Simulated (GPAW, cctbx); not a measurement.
# By hand: from a DFT structure factor to an extinction distance in FeSi

FeSi, P2_13 (no. 198), a = 4.4649 Å, b = 4.4649 Å, c = 4.4649 Å, α = 90.00°, β = 90.00°, γ = 90.00°.

| atom | mult. | x | y | z |
| --- | --- | --- | --- | --- |
| Fe1 | 4 | 0.1375 | 0.1375 | 0.1375 |
| Si1 | 4 | 0.8416 | 0.8416 | 0.8416 |

The start was typed in with rough parameters and relaxed.

A DFT run (GPAW, PBE, 450 eV, 5×5×5 k-points, Fermi–Dirac width 0.1 eV, spin-polarised) gives the static X-ray structure factor of 011 as 23.539 e for the conventional cell; superposed free atoms give 23.110 e. **Problem.** Find the Fourier component V of the crystal potential and the two-beam extinction distance at 300 kV in both cases.

### 1. Geometry

The cell volume is Ω = 89.01 Å³ and d(011) = 3.1572 Å, so g = 1/d = 0.3167 Å⁻¹.

### 2. The nuclei

Electrons feel nuclei as well as electrons, so the nuclear charges are summed with the same phases.

Phase sums Σ exp(2πi h·x), turned so that the total is real and positive: Fe +1.976, Si -1.827. Then F_Z = 26 × (+1.976) + 14 × (-1.827) = 25.79 e. The electron term has the same sign for this reflection.

### 3. Mott–Bethe

Poisson's equation, term by term, gives V = (e/4πε₀)(F_Z − F)/(πΩg²), with e/4πε₀ = 14.3996 V Å.

The prefactor is 14.3996 × 3.1572²/(π × 89.01) = 0.51331 V per electron. Free atoms: (25.79 − 23.110) × 0.51331 = 1.377 V. Crystal: (25.79 − 23.539) × 0.51331 = 1.156 V. F changes by +1.86 % and V by -16.0 %: the same 0.43 e is measured against F_Z − F = 2.7 e in place of F = 23.1 e.

### 4. Extinction distance

In the two-beam case ξ = 1/(λU) with U = 2γm₀eV/h², that is ξ = 150.41 V Å²/(γλV).

At 300 kV, λ = 0.01969 Å and γ = 1.5871. Free atoms: ξ = 3497 Å. Crystal: ξ = 4163 Å. The thickness fringes go as sin²(πt/ξ), so the two patterns slip by a quarter of a period when t|1/ξ₁ − 1/ξ₀| = 1/4, at t ≈ 547 nm. Thermal motion, absorption and many-beam coupling, left out here, change a real pattern.

### 5. Answer

V(011) is 1.16 V against 1.38 V, and ξ is 4163 against 3497 Å. Limits: static atoms, two beams.

What the underlying runs cost (FeSi), on shared hosts:

| program | run | level | atoms | k-mesh | cutoff | hardware | wall time |
| --- | --- | --- | --- | --- | --- | --- | --- |
| GPAW | relaxation | PBE, spin-polarised | 8 | 5×5×5 | 570 eV | 4 MPI ranks of Arm Neoverse V1 | 2.8 min |
| GPAW | SCF and density | PBE, spin-polarised | 8 | 5×5×5 | 450 eV | 4 MPI ranks of Arm Neoverse V1 | 50 s |
| cctbx | structure factors | – | – | – | – | 1 thread of Arm Neoverse V1 | 0.42 s |

Each time is that of one step. Some steps read the files of earlier runs, which need not all be listed here.
